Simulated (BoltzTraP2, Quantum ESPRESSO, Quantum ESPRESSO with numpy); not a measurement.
## YSb (invented, zincblende type): Seebeck coefficient, 600 K against p-type doping, fitted and tested on a withheld row

System: YSb (invented, zincblende type), 1 Y and 1 Sb in the cell, space group F-43m. Cell as run: a = 4.914, b = 4.914, c = 4.914 Å, angles 60.0, 60.0, 60.0°, 2 atoms. From the study “YSb (invented, zincblende type): band edges, effective masses and transport”.

Method: DFT PBE, scalar-relativistic, plane waves, SSSP efficiency pseudopotentials (Quantum ESPRESSO 7.5). Settings shared by all rows: cutoff 45 Ry. Semilocal functionals usually give gaps that are too small, and light masses that are too light along with them. Spin–orbit coupling is left out, which can shift and split bands of the heavier elements. The structure was built on a prototype and is not known to exist; its stability against other structures was not tested.

Boltzmann transport in rigid bands with a constant relaxation time, without phonon drag. Mean of the diagonal.

The table, with one value held back:

| p-type doping (cm⁻³) | Seebeck coefficient, 600 K (μV/K) |
| --- | --- |
| 1.000e17 | 1044.6 |
| 1.000e18 | 846.7 |
| 3.000e18 | 752.0 |
| 1.000e19 | 648.3 |
| 3.000e19 | 553.7 |
| 1.000e20 | ? |
| 3.000e20 | 356.3 |
| 1.000e21 | 254.9 |

Q: What Seebeck coefficient, 600 K should the row at p-type doping = 1.000e20 cm⁻³ hold? Fit a suitable law to the other rows.

**Law.** For a non-degenerate semiconductor the Seebeck coefficient moves by (k/e) ln 10 = 198 μV/K for each decade of carriers, a straight line in log10 n. Only rows with |S| over 200 μV/K (a picked bound, near the onset of degeneracy) and past any maximum of |S| are used. In symbols, S = c0 + c1 log10 n, with Seebeck coefficient, 600 K in μV/K.

**Fit.** Least squares on 7 rows: the means are 19.0616 for log10 n and 636.643 for the value; the sums about the means are Sxx = 11.656 and Sxy = -2303.42. So c1 = Sxy/Sxx = -197.616 and c0 = 636.643 − c1 × 19.0616 = 4403.51.

| p-type doping (cm⁻³) | log10 n | computed | fit | computed − fit |
| --- | --- | --- | --- | --- |
| 1.000e17 | 17 | 1044.6 | 1044.04 | 0.56 |
| 1.000e18 | 18 | 846.7 | 846.42 | 0.28 |
| 3.000e18 | 18.477 | 752.0 | 752.16 | -0.16 |
| 1.000e19 | 19 | 648.3 | 648.81 | -0.51 |
| 3.000e19 | 19.477 | 553.7 | 554.54 | -0.84 |
| 3.000e20 | 20.477 | 356.3 | 356.93 | -0.63 |
| 1.000e21 | 21 | 254.9 | 253.57 | 1.33 |

The slope is -198 μV/K a decade, 100 % of the non-degenerate 198.

**Prediction.** At p-type doping = 1.000e20 cm⁻³, log10 n = 20, so the law predicts 451.19 μV/K. The computed value is 450.2 μV/K, 0.99 below the prediction (0.2 % of it). The row lies between fitted rows, so this is an interpolation. The miss is 1.4 times the rms residual of the fit, 0.71.

Wall times in the study that this comes from, which may hold more runs than are used here (Quantum ESPRESSO's pw.x, PBE, YSb, 2 atoms, cutoff 45 Ry), all on 4 MPI ranks of Arm Neoverse V1, shared host:

| run | k-mesh | dense mesh | runs | wall time |
| --- | --- | --- | --- | --- |
| SCF | 4×4×4 | – | 1 | 9.2 s |
| cell relaxation | 6×6×6 | – | 1 | 1.9 min |
| SCF | 6×6×6 | – | 1 | 12 s |
| states at fixed density | 16×16×16 | 16×16×16 | 1 | 20 s |
| bands at fixed density | – | – | 2 | 7.9 to 16 s each |

Each time is that of one step. Some steps read the files of earlier runs, which need not all be listed here.

[Hosts, paths, dates, database ids (printed as entryN), source tags and the programs' standing remarks are cut or masked in the printed files.]
